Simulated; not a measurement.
# Is ZrWN2 (ZrN-WN rocksalt ordered along 111) a stable metal?, part 3 of 3

The plan: relax ZrWN2 (ZrN-WN rocksalt ordered along 111), check its phonons, and, if the lattice is stable, compute its Eliashberg function and ρ(T).

DFT LDA, scalar-relativistic, plane waves, PAW.

So far, highest frequency, solved or plainly interpolated (cm⁻¹): step 5 (lattice stability: q 2×2×2, k 6×6×6) 579; step 6 (k-mesh 9×9×9, q mesh 3×3×3) 626. Also lowest on path (cm⁻¹): step 5 -253. The relaxed cell has a = 3.124, c = 15.001 Å (conventional setting).

The structure was built from a prototype and need not be the compound's stable phase.

## 7. Lattice stability: Fermi–Dirac smearing of 0.3 eV

The phonons are repeated on the same meshes with a wide Fermi–Dirac smearing, to see whether the soft mode comes from sharp features of the Fermi surface.

Contents of input.yaml:

```yaml
crystal:
  lattice:
    - [4.3594030467, 2.1506594504, 2.1506594504]
    - [2.1506594504, 4.3594030467, 2.1506594504]
    - [2.1506594504, 2.1506594504, 4.3594030467]
  atoms:
    - { symbol: Zr, position: [0.0, 0.0, 0.0] }
    - { symbol: W, position: [0.5, 0.5, 0.5] }
    - { symbol: "N", position: [0.2460330916, 0.2460330916, 0.2460330916] }
    - { symbol: "N", position: [0.7539669084, 0.7539669084, 0.7539669084] }
kpoints:
  mp_grid: { grid: [9, 9, 9] }
hamiltonian:
  xc: lda
scf:
  occupations: { method: fermi_dirac, width: 0.3 }
output:
  eigenvalues: true
phonons:
  method: dfpt
  qmesh: [3, 3, 3]
  temperatures: { t_max: 1000, t_step: 50 }
  qpath:
    path:
      - [[0.0, 0.0, 0.0], [0.5, 0.5, 0.5], [0.81165324, 0.18834676, 0.5]]
      - [[0.5, -0.18834676, 0.18834676], [0.5, 0.0, 0.0], [0.0, 0.0, 0.0], [0.34417338, -0.34417338, 0.0]]
      - [[0.65582662, 0.0, 0.34417338], [0.5, 0.0, 0.5], [0.0, 0.0, 0.0]]
    npoints: 10
```

Started as:

```console
$ dft run input.yaml --threads 4 --pin off --max-ram 16384MiB --backend cpu --events-out ev --progress --plain --runs-dir out
```

Numbers of over 12 decimals in the logs are rounded to 6 here.

What it wrote:

```text
[...]
band count auto-derived: 24 (N_el = 36.0; filled up to band 18; 22 by the electrons, moments and atoms)
[...]
Crystal: 4 atoms, lattice volume = 42.252 Å³
Basis set: ecut = 420 eV, 821 PW (Γ), exchange–correlation on 72×72×72 points (8 copies of the dense FFT grid, shifted against one another)
Bands: 24, of which v1, the nominal top of the filled ones, is band 18 counted from 1 (17 counted from 0)
Symmetry: 12 space group operations
k-points: 85 of 729
[...]
SCF iter   1: F=—  HF=-14959.531860 eV  |F-HF|=—  |Δ(HF+E_count)|=         —  Δρ=1.13e-2  dr2=6.42e-2  ethr=1.77e-3  ⟨swp⟩=5.2  Hψ=19913  notcnv=0
[...]
SCF iter   9: F=-14959.518874 eV  HF=-14959.518874 eV  |F-HF|=7.28e-12  |Δ(HF+E_count)|=  1.09e-11  Δρ=2.54e-8  dr2=4.11e-13  ethr=1.00e-12  ⟨swp⟩=5.0  Hψ=8675  notcnv=0
SCF 1 converged in 9 iterations: F = -14959.518874 eV  dr2 = 4.11e-13
[...]
SCF iter   7: F=-14959.518874 eV  HF=-14959.518874 eV  |F-HF|=3.64e-12  |Δ(HF+E_count)|=    0.00e0  Δρ=1.64e-9  dr2=7.93e-16  ethr=1.00e-12  ⟨swp⟩=1.0  Hψ=4420  notcnv=0
SCF 2 converged in 7 iterations: F = -14959.518874 eV  dr2 = 7.93e-16
[...]
SCF converged after 9 iterations
Free energy (F): -14959.518874 eV
[...]
Internal energy: -14958.983314 eV  (E = F + TS)
E sigma→0 (E₀):  -14959.251094 eV
Entropy (-TS):   -0.535560 eV (-133.890 meV/atom)
Fermi energy:    20.977677 eV
[...]
--- Band table (eV; the first three rows and the last of 85) ---
  k-point 0: bands = [... 14 lower, 17.4627, 17.6109, 18.7476, 18.7476, 19.2243, 21.1891, 21.1891, 22.9782, ... 8 higher]
  k-point 1: bands = [... 14 lower, 16.8281, 16.9171, 18.8254, 19.5147, 19.8586, 21.5612, 22.1231, 22.8279, ... 8 higher]
  k-point 2: bands = [... 14 lower, 15.9861, 16.0324, 18.6537, 20.6333, 21.0572, 21.5418, 22.5212, 22.8041, ... 8 higher]
  k-point 84: bands = [... 14 lower, 15.4248, 15.6685, 18.7932, 19.8292, 20.2971, 21.7676, 22.1011, 22.4079, ... 8 higher]
[...]
ASR residual: 2.982e-3 → 0.000e0 eV/Å²; symmetrization residual: 1.432e-6 eV/Å²
  ASR residual per site (eV/Å²): 2.98e-3 2.58e-3 5.19e-4 5.19e-4
[...]
--- Phonons (arbitrary-q DFPT): 6 irreducible q on the 3×3×3 mesh ---
[...]
interpolated dispersion: 73 rows × 12 modes
[...]
```

Elapsed: 11 min, on 4 threads of Arm Neoverse V1, shared host; peak memory 2.3 GiB.

This step gave:

- share of imaginary modes in the plain interpolation between solved wavevectors: 0.1853
- highest frequency, solved or plainly interpolated: 613.3 cm⁻¹

Solved on the 3×3×3 mesh alone; all other wavevectors are interpolated. Phonon branches along the path, in cm⁻¹:

| point | branch 1 | branch 2 | branch 3 | branch 4 | branch 9 | branch 10 | branch 11 | branch 12 |
| --- | --- | --- | --- | --- | --- | --- | --- | --- |
| Γ | 0 | 0 | 0 | 133 | 469 | 540 | 577 | 577 |
| halfway | 66 | 66 | 94 | 135 | 496 | 551 | 572 | 572 |
| T | 96 | 96 | 131 | 135 | 539 | 551 | 551 | 561 |
| halfway | -130 | -38 | 96 | 156 | 488 | 558 | 592 | 594 |
| H2 | -157 | -110 | -57 | 120 | 490 | 566 | 578 | 582 |
| jump to H0 | -157 | -110 | -57 | 120 | 490 | 566 | 578 | 582 |
| halfway | -160 | -108 | -33 | 141 | 502 | 547 | 585 | 602 |
| L | -69 | -32 | 78 | 127 | 528 | 531 | 533 | 544 |
| halfway | -139 | -46 | 72 | 135 | 485 | 570 | 582 | 587 |
| Γ | 0 | 0 | 0 | 133 | 469 | 540 | 577 | 577 |
| halfway | -140 | -113 | -15 | 119 | 493 | 571 | 572 | 608 |
| S0 | -170 | -108 | -60 | 124 | 490 | 570 | 571 | 596 |
| jump to S2 | -170 | -108 | -60 | 124 | 490 | 570 | 571 | 596 |
| halfway | -164 | -102 | -67 | 112 | 494 | 554 | 564 | 581 |
| F | -168 | -111 | -100 | 115 | 495 | 559 | 575 | 576 |
| halfway | -86 | -24 | 73 | 125 | 519 | 553 | 560 | 564 |
| Γ | 0 | 0 | 0 | 133 | 469 | 540 | 577 | 577 |

Lowest modes at the softest wavevector of the mesh. Modes at q = (0.000, -0.333, 0.333), with each element's share of the kinetic energy (negative means imaginary):

| mode | frequency (cm⁻¹) | Zr % | W % | N % |
| --- | --- | --- | --- | --- |
| 1 | -173.4 | 23 | 58 | 19 |
| 2 | -112.7 | 3 | 86 | 11 |
| 3 | -64.7 | 5 | 89 | 6 |
| 4 | 126.1 | 73 | 24 | 3 |
| 5 | 187.5 | 78 | 16 | 7 |
| 6 | 194.7 | 89 | 5 | 6 |

Displacements in mode 1 (-173.4 cm⁻¹), the largest set to 1, in the home cell (x, y, z of the real part, then of the imaginary part):
```
Zr1  0.52  0.34  0.34  0.00  0.00  0.00
W2   0.67 -0.31 -0.31  0.00  0.00  0.00
N3   1.00  0.04  0.04  0.00 -0.43  0.43
N4   1.00  0.04  0.04  0.00  0.43 -0.43
```

Displacements in mode 2 (-112.7 cm⁻¹), the largest set to 1, in the home cell (x, y, z of the real part, then of the imaginary part):
```
Zr1  0.00  0.00  0.00  0.00 -0.28  0.28
W2   0.00  0.00  0.00  0.00  1.00 -1.00
N3   0.07 -0.83 -0.83  0.00 -0.35  0.35
N4  -0.07  0.83  0.83  0.00 -0.35  0.35
```

Among the solved wavevectors the lowest mode, translations apart, is -173 cm⁻¹, imaginary.

## 8. Summary of results

* phonon run of the rows without a label of their own: LDA, q 3×3×3, k 9×9×9
* softest mode on the q mesh: -230 cm⁻¹ at q = (0, 0.333, -0.333)
* highest frequency, solved or plainly interpolated: 626 cm⁻¹

What this shows: The lattice is dynamically unstable at this level: a mode at q = (0, 0.333, -0.333) is imaginary, 230i cm⁻¹, so no harmonic coupling constant or resistivity is defined for this structure. These meshes are coarse, and single modes of a metal can move by tens of cm⁻¹ with the k mesh. The coarser mesh found an imaginary mode at another wavevector, which this mesh lacks. Spin–orbit coupling, left out here, matters for W. The phonon runs are not spin-polarised. The structure was built by hand as an ordered model, and its stability against other phases was not tested.

[Logs are printed without paths, hosts, clocks, repeated set-up lines and the standing remarks that a program may print on its own settings, such as how far it seeks lower states.]

[Hosts, paths, dates, database ids (printed as entryN), source tags and the programs' standing remarks are cut or masked in the printed files.]
